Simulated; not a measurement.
# Simulated STM of Pd(310), part 3 of 3

Wanted: filled- and empty-state images of Pd(310).

Plane-wave DFT, PBE, built-in PAW (the session's first sound run).

So far, work function, upper face (eV): step 2 (relaxation) 4.86.

## Step 3: Images and spectra (continued)

Level of this step: plane-wave DFT, PBE, built-in PAW; Tersoff-Hamann images.

Band density in the cb plane at fractional x = 0.500, with atoms of Pd within 0.2 Å of it.

Ten steps, logarithmic in the rise over the least value, from '0' (0.0 Å⁻³) to '9' (2.7 Å⁻³), each cell a mean:
```
00246999741245421100147887423566532100000000
00247999852112122321248998521233221000000000
00136898741001246653236887520111110000000000
00124666421001478875224664311111000000000000
00012333222211478986212332222211000000000000
00001122356521368875200112466431100000000000
00000124688752246653100025788742100000000000
00000135899963123322211136899853100000000000
00000135799852001123543126898753100000000000
00000124677531000246775224677532100000000000
00000012344321111368987411343222210000000000
00000011112234421368987410111344321000000000
00000111012467742247875310014677632000000000
00001111113688863124542110026899852100000000
00012343213689874111112232126999853100000000
00135677532478753100124665225898853100000000
```
Columns run along c (16.0 Å, from fractional 0.24 to 0.87 of the cell), rows up along b (6.2 Å). Atoms in or near the plane, at fractional coordinates: Pd at (0.33, 0.90), Pd at (0.38, 0.50), Pd at (0.43, 0.10), Pd at (0.48, 0.70), Pd at (0.53, 0.30), Pd at (0.58, 0.89), Pd at (0.63, 0.50), Pd at (0.67, 0.08).

By hand: a state at energy E under a flat barrier decays with κ = 0.512 √(barrier in eV) Å⁻¹. For the window at +0.2 V the mean barrier is 4.87 − (+0.10) = 4.77 eV, so κ = 1.12 Å⁻¹ for states at the zone centre; the fit gives 1.21 Å⁻¹. It is larger, as for states with momentum along the surface, which decay faster.

Over the biases and setpoints the corrugation runs from 0.44 to 1.0 Å.

## Step 4: A changed input

A run with a changed input: it repeats the earlier run that gave the images with kpoints.mp_grid.grid from [16, 10, 1] to [4, 3, 1]; its output block differs too.

input.yaml

```yaml
crystal:
  lattice:
    - [3.89, 0.0, 0.0]
    - [0.0, 6.15063005, 0.0]
    - [0.0, 0.0, 25.6108820686]
  atoms:
    - { symbol: Pd, position: [0.5, 0.9, 0.3318901699] }
    - { symbol: Pd, position: [0.0, 0.2, 0.3559058599] }
    - { symbol: Pd, position: [0.5, 0.5, 0.3799215499] }
    - { symbol: Pd, position: [0.0, 0.8, 0.4039372399] }
    - { symbol: Pd, position: [0.5, 0.1, 0.4279529299] }
    - { symbol: Pd, position: [0.0, 0.4010474219, 0.4537329418] }
    - { symbol: Pd, position: [0.5, 0.7007038269, 0.4782273544] }
    - { symbol: Pd, position: [0.0, 1.45521e-05, 0.5031301236] }
    - { symbol: Pd, position: [0.5, 0.2969380146, 0.5283608044] }
    - { symbol: Pd, position: [0.0, 0.5944530645, 0.5524986272] }
    - { symbol: Pd, position: [0.5, 0.8942321983, 0.5760999756] }
    - { symbol: Pd, position: [0.0, 0.2033201963, 0.60373235] }
    - { symbol: Pd, position: [0.5, 0.4994720782, 0.6288918892] }
    - { symbol: Pd, position: [0.0, 0.7921980656, 0.649770822] }
    - { symbol: Pd, position: [0.5, 0.0849855511, 0.6715667275] }
kpoints:
  mp_grid: { grid: [4, 3, 1] }
hamiltonian:
  xc: pbe
scf:
  occupations: { method: fermi_dirac, width: 0.05 }
  convergence: { dr2_threshold: 1.0e-09 }
  n_extra_bands: 30
efield:
  axis: 3
  dipole_correction: true
  ramp_position: 0.97
  ramp_width: 0.06
output:
  band_densities: [{ e_range: [-0.7, 0] }, { e_range: [0, 0.7] }]
  write_potential: true
  write_density: true
  volumetric_format: npy
```

The run is started by

```sh
dft run input.yaml --threads 4 --pin off --max-ram 6144MiB --backend cpu --events-out ev --progress --plain --runs-dir out
```

Numbers of over 12 decimals in the logs are rounded to 6 here.

The program printed:

```text
[...]
Crystal: 15 atoms, lattice volume = 612.765 Å³
Basis set: ecut = 420 eV, 12017 PW (Γ)
Bands: 165, of which v1, the nominal top of the filled ones, is band 135 counted from 1 (134 counted from 0)
Symmetry: 2 space group operations
[...]
k-points: 6 of 12 (time reversal used)
[...]
SCF iter   1: F=—  HF=-104587.958541 eV  |F-HF|=—  |Δ(HF+E_count)|=         —  Δρ=9.77e-3  dr2=3.79e0  ethr=1.77e-3  p=-0.007 e·Å  D=-2.14e-3 V/Å  ΔV_dip=0.05 eV  dr2_dipole=2.70e-5  V_vac-E_F(+/−)=4.66/4.60 eV  ⟨swp⟩=7.8  Hψ=4148  notcnv=0  defer=43
[...]
SCF iter  14: F=-104587.889138 eV  HF=-104587.889138 eV  |F-HF|=7.42e-10  |Δ(HF+E_count)|=   2.04e-9  Δρ=2.58e-7  dr2=7.03e-10  ethr=1.00e-12  p=-0.006 e·Å  D=-1.87e-3 V/Å  ΔV_dip=0.05 eV  dr2_dipole=5.11e-11  V_vac-E_F(+/−)=4.85/4.81 eV  ⟨swp⟩=15.5  Hψ=4454  notcnv=0
SCF 1 converged in 14 iterations: F = -104587.889138 eV  dr2 = 7.03e-10
[...]
SCF converged after 14 iterations
Free energy (F): -104587.889138 eV
[...]
Internal energy: -104587.601858 eV  (E = F + TS)
E sigma→0 (E₀):  -104587.745498 eV
Entropy (-TS):   -0.287280 eV (-19.152 meV/atom)
Fermi energy:    4.045440 eV
Dipole field:    D = -0.001861 V/Å  (p = -0.006301 e·Å, saw-weighted, corrected)
Work function:   Φ+ = 4.8533 eV   Φ− = 4.8056 eV
[...]
--- Band table (eV; the first three rows and the last of 6) ---
  k-point 0: bands = [... 131 lower, 3.8895, 3.8952, 4.1213, 4.1553, 4.2397, 4.4137, 4.4149, 4.4822, ... 26 higher]
  k-point 1: bands = [... 131 lower, 3.8910, 3.9054, 3.9367, 4.0364, 4.1249, 4.1937, 4.2050, 4.3953, ... 26 higher]
  k-point 2: bands = [... 131 lower, 3.9043, 3.9289, 3.9585, 4.0258, 4.0442, 4.0719, 4.1087, 5.1827, ... 26 higher]
  k-point 5: bands = [... 131 lower, 3.8858, 3.9350, 4.0221, 4.0524, 4.0869, 4.1559, 4.5541, 4.7592, ... 26 higher]
--- Band densities, each state counted as filled ---
  window                                       electrons  max residual (eV)  cut levels
  e_range: [-0.7, 0]                           26.333333             2.2e-6           0
  e_range: [0, 0.7]                             8.000000             6.7e-5           0
```

Elapsed: 35 s, on 4 threads of Arm Neoverse V1, shared host; peak memory 2.2 GiB.

```tsv
quantity	this run	earlier run	difference
work function, upper face (eV)	4.853	4.873	-0.019
work function, lower face (eV)	4.806	4.822	-0.017
dipole along the normal (e·Å)	-0.006301	-0.006612	3.1e-4
decay constant at -0.7 V (Å⁻¹)	1.256	1.252	0.0039
corrugation at -0.7 V, setpoint from 3 Å (Å)	0.8234	0.8209	0.0025
decay constant at +0.7 V (Å⁻¹)	1.127	1.121	0.0058
corrugation at +0.7 V, setpoint from 3 Å (Å)	0.7869	0.7805	0.0064
```

What moves beyond 0.01 in its unit (for the dipole 0.5 % and 5e-5 e·Å, for corrugations under 0.1 Å a tenth of their size): dipole along the normal (+0.000311 e·Å), work function, upper face (-0.0192 eV) and work function, lower face (-0.0169 eV).

The change shows in the results, which are not taken further.

## Step 5: A changed input

This step: plane-wave DFT, PBE, built-in PAW; Tersoff-Hamann images, but for the change named below.

Another changed input: it repeats the earlier run that gave the images with hamiltonian.hubbard to sites: [species: Pd, l: d, u_eff: 8.0], double_counting: fll, kpoints.mp_grid.shift to [0.5, 0.5, 0.0] and accuracy to medium; its output block differs too.

input.yaml: that of step 4 with these lines changed.

```diff
@@ -22,5 +22,6 @@
 kpoints:
-  mp_grid: { grid: [4, 3, 1] }
+  mp_grid: { grid: [16, 10, 1], shift: [0.5, 0.5, 0.0] }
 hamiltonian:
   xc: pbe
+  hubbard: { sites: [{ species: Pd, l: d, u_eff: 8.0 }], double_counting: fll }
 scf:
@@ -39 +40,2 @@
   volumetric_format: npy
+accuracy: medium
```

The program printed:

```text
Pd: projections on atomic orbitals take those of the free atom [Ar 3d10] 4s2 4p6 4d10, of charge +0.00 (hamiltonian.pseudopotentials.projection_atoms); the dataset's partial waves leave at most 1.0e-5 of an orbital's norm unspanned inside its sphere
[...]
Crystal: 15 atoms, lattice volume = 612.765 Å³
Basis set: ecut = 420 eV, 12017 PW (Γ)
Bands: 165, of which v1, the nominal top of the filled ones, is band 135 counted from 1 (134 counted from 0)
Symmetry: 2 space group operations
[...]
k-points: 40 of 160 (time reversal used)
[...]
SCF iter   1: F=—  HF=-104567.306464 eV  |F-HF|=—  |Δ(HF+E_count)|=         —  Δρ=4.90e-2  dr2=1.50e1  ethr=3.10e-3  p=0.000 e·Å  D=5.08e-7 V/Å  ΔV_dip=-0.00 eV  dr2_dipole=2.50e-2  V_vac-E_F(+/−)=6.38/6.38 eV  ⟨swp⟩=6.3  Hψ=25661  notcnv=0  defer=326
[...]
SCF iter  19: F=-104563.798616 eV  HF=-104563.798616 eV  |F-HF|=5.53e-10  |Δ(HF+E_count)|=   5.53e-9  Δρ=2.69e-7  dr2=9.38e-10  ethr=1.00e-12  p=0.004 e·Å  D=1.22e-3 V/Å  ΔV_dip=-0.03 eV  dr2_dipole=2.54e-10  V_vac-E_F(+/−)=6.91/6.94 eV  ⟨swp⟩=14.1  Hψ=30796  notcnv=0
SCF 1 converged in 19 iterations: F = -104563.798616 eV  dr2 = 9.38e-10
[...]
SCF converged after 19 iterations
Free energy (F): -104563.798616 eV
[...]
Internal energy: -104563.732445 eV  (E = F + TS)
E sigma→0 (E₀):  -104563.765531 eV
Entropy (-TS):   -0.066171 eV (-4.411 meV/atom)
Fermi energy:    1.706932 eV
Dipole field:    D = 0.001208 V/Å  (p = 0.004092 e·Å, saw-weighted, corrected)
Work function:   Φ+ = 6.9103 eV   Φ− = 6.9412 eV
[...]
--- Band table (eV; the first three rows and the last of 40) ---
  k-point 0: bands = [... 131 lower, 1.4097, 1.5108, 1.6045, 1.9145, 2.0829, 2.1532, 2.7467, 4.3955, ... 26 higher]
  k-point 1: bands = [... 131 lower, 1.4394, 1.4956, 1.5809, 1.8467, 2.0290, 2.1549, 2.8044, 3.6076, ... 26 higher]
  k-point 2: bands = [... 131 lower, 1.3605, 1.4983, 1.5310, 1.7568, 2.0365, 2.1576, 2.7366, 3.0745, ... 26 higher]
  k-point 39: bands = [... 131 lower, 1.2979, 1.3290, 1.3998, 1.4570, 4.0720, 4.4986, 4.7423, 4.9294, ... 26 higher]
Occupation matrices written to <dir>
--- Band densities, each state counted as filled ---
  window                                       electrons  max residual (eV)  cut levels
  e_range: [-0.7, 0]                           16.250000             2.9e-6           0
  e_range: [0, 0.7]                             3.050000             1.5e-4           0
```

Run time: 5.8 min. Hardware: 4 threads; peak memory 5.7 GiB.

This step gave:

```yaml
energy_at_zero_smearing: -104563.7655 eV
work_function_upper_face: 6.910 eV
work_function_lower_face: 6.941 eV
dipole_along_the_normal: 0.004092 e·Å
decay_constant_at_minus_0p7_v: 1.248 Å⁻¹
decay_constant_at_plus_0p7_v: 1.269 Å⁻¹
step_between_the_vacuum_levels: -0.03095 eV
```

Tip height over the top atom over a1 and a2. Constant current at the density 3.526e-05 e/Å^3, sample bias -0.7 V.

Values in Å, 12 rows by 16 columns, each cell a mean:
```
2.98 3.00 3.04 3.10 3.14 3.18 3.21 3.22 3.23 3.22 3.20 3.17 3.12 3.07 3.03 2.99
2.95 2.96 2.97 2.99 3.01 3.03 3.04 3.05 3.05 3.04 3.03 3.02 3.00 2.98 2.96 2.95
2.90 2.90 2.89 2.88 2.87 2.86 2.85 2.84 2.84 2.84 2.85 2.86 2.88 2.89 2.89 2.90
2.82 2.81 2.80 2.77 2.74 2.71 2.68 2.66 2.65 2.66 2.69 2.72 2.75 2.78 2.80 2.82
2.69 2.69 2.67 2.65 2.62 2.59 2.56 2.55 2.54 2.55 2.57 2.60 2.63 2.66 2.68 2.69
2.55 2.55 2.55 2.55 2.55 2.55 2.56 2.56 2.56 2.56 2.56 2.55 2.55 2.55 2.55 2.55
2.48 2.50 2.54 2.59 2.64 2.68 2.72 2.74 2.74 2.73 2.71 2.67 2.62 2.57 2.52 2.49
2.58 2.62 2.69 2.79 2.87 2.93 2.98 3.00 3.01 3.00 2.96 2.91 2.84 2.75 2.66 2.60
2.75 2.80 2.89 2.99 3.08 3.14 3.19 3.22 3.22 3.21 3.17 3.12 3.05 2.95 2.86 2.78
2.90 2.95 3.03 3.13 3.21 3.27 3.32 3.34 3.35 3.33 3.30 3.25 3.18 3.09 3.00 2.92
2.98 3.02 3.09 3.18 3.25 3.31 3.35 3.37 3.37 3.36 3.33 3.29 3.22 3.14 3.06 3.00
2.99 3.03 3.08 3.15 3.21 3.26 3.30 3.32 3.32 3.31 3.28 3.24 3.19 3.12 3.06 3.01
```
Columns: a1 from 0 to 0.963; rows upwards: a2 from 0 to 0.978.

Tip height over the top atom over a1 and a2. Constant current at the density 1.436e-05 e/Å^3, sample bias +0.7 V.

Values in Å, 12 rows by 16 columns, each cell a mean:
```
3.14 3.14 3.15 3.17 3.18 3.20 3.21 3.22 3.22 3.22 3.21 3.19 3.18 3.16 3.15 3.14
3.08 3.08 3.09 3.10 3.11 3.12 3.13 3.14 3.14 3.13 3.13 3.12 3.11 3.10 3.09 3.08
2.98 2.99 2.99 3.00 3.00 3.01 3.01 3.01 3.01 3.01 3.01 3.00 3.00 2.99 2.99 2.99
2.87 2.87 2.87 2.87 2.87 2.87 2.86 2.86 2.86 2.86 2.87 2.87 2.87 2.87 2.87 2.87
2.74 2.74 2.74 2.74 2.74 2.74 2.73 2.73 2.73 2.73 2.73 2.74 2.74 2.74 2.74 2.74
2.64 2.64 2.64 2.65 2.66 2.66 2.66 2.67 2.67 2.67 2.66 2.66 2.65 2.65 2.64 2.64
2.62 2.63 2.64 2.66 2.68 2.69 2.70 2.71 2.71 2.71 2.70 2.69 2.67 2.65 2.64 2.63
2.73 2.74 2.76 2.78 2.81 2.82 2.84 2.85 2.85 2.84 2.83 2.82 2.80 2.77 2.75 2.73
2.89 2.90 2.92 2.94 2.97 2.99 3.00 3.01 3.01 3.01 2.99 2.98 2.96 2.93 2.91 2.89
3.03 3.04 3.05 3.08 3.10 3.12 3.13 3.14 3.14 3.14 3.13 3.11 3.09 3.07 3.05 3.03
3.12 3.12 3.14 3.16 3.18 3.20 3.21 3.22 3.22 3.22 3.21 3.19 3.17 3.15 3.13 3.12
3.15 3.16 3.17 3.19 3.20 3.22 3.23 3.24 3.24 3.24 3.23 3.21 3.20 3.18 3.16 3.15
```
Columns: a1 from 0 to 0.963; rows upwards: a2 from 0 to 0.978.

```tsv
quantity	this run	earlier run	difference
work function, upper face (eV)	6.910	4.873	2.0
work function, lower face (eV)	6.941	4.822	2.1
dipole along the normal (e·Å)	0.004092	-0.006612	0.011
decay constant at -0.7 V (Å⁻¹)	1.248	1.252	-0.0034
corrugation at -0.7 V, setpoint from 3 Å (Å)	0.9132	0.8209	0.092
decay constant at +0.7 V (Å⁻¹)	1.269	1.121	0.15
corrugation at +0.7 V, setpoint from 3 Å (Å)	0.6404	0.7805	-0.14
```

What moves beyond 0.01 in its unit (for the dipole 0.5 % and 5e-5 e·Å, for corrugations under 0.1 Å a tenth of their size): dipole along the normal (+0.0107 e·Å), work function, lower face (+2.12 eV), work function, upper face (+2.04 eV), decay constant at +0.7 V (+0.148 Å⁻¹) and corrugation at +0.7 V, setpoint from 3 Å (-0.14 Å), among others.

## Step 6: Summary of results

| Item | Value |
| --- | --- |
| work function | 4.87 eV |
| filled states, sample bias -0.2 V, setpoint the mean density at 3 Å | corrugation 0.94 Å, highest over Pd |
| filled states, sample bias -0.2 V, setpoint the mean density at 4.5 Å | corrugation 0.59 Å, highest over Pd |
| filled states, sample bias -0.7 V, setpoint the mean density at 3 Å | corrugation 0.82 Å, highest over Pd |
| filled states, sample bias -0.7 V, setpoint the mean density at 4.5 Å | corrugation 0.48 Å, highest over Pd |
| filled states, sample bias -1.5 V, setpoint the mean density at 3 Å | corrugation 0.75 Å, highest over Pd |
| filled states, sample bias -1.5 V, setpoint the mean density at 4.5 Å | corrugation 0.44 Å, highest over Pd |
| empty states, sample bias +0.2 V, setpoint the mean density at 3 Å | corrugation 1.0 Å, highest over Pd |
| empty states, sample bias +0.2 V, setpoint the mean density at 4.5 Å | corrugation 0.71 Å, highest over Pd |
| empty states, sample bias +0.7 V, setpoint the mean density at 3 Å | corrugation 0.78 Å, highest over Pd |
| empty states, sample bias +0.7 V, setpoint the mean density at 4.5 Å | corrugation 0.45 Å, highest over Pd |
| empty states, sample bias +1.5 V, setpoint the mean density at 3 Å | corrugation 0.75 Å, highest over Pd |
| empty states, sample bias +1.5 V, setpoint the mean density at 4.5 Å | corrugation 0.47 Å, highest over Pd |

The bright spots lie over Pd in the filled states and over Pd in the empty states, with corrugations from 0.44 to 1.0 Å. Between 3 and 5 Å the density falls as exp(−2κz) with κ from 1.07 to 1.28 Å⁻¹, so the current drops by a factor of 8.4 to 13 per ångström. On this stepped face the corrugation is mostly the profile of the step. The Tersoff-Hamann model takes an s-wave tip and leaves out forces between tip and sample. The in-plane cell was held at the value typed in, not relaxed. Spin-orbit coupling is left out, which matters for the bands of elements this heavy.

[Logs are printed without paths, hosts, clocks, repeated set-up lines and the standing remarks that a program may print on its own settings, such as how far it seeks lower states.]

[Hosts, paths, dates, database ids (printed as entryN), source tags and the programs' standing remarks are cut or masked in the printed files.]
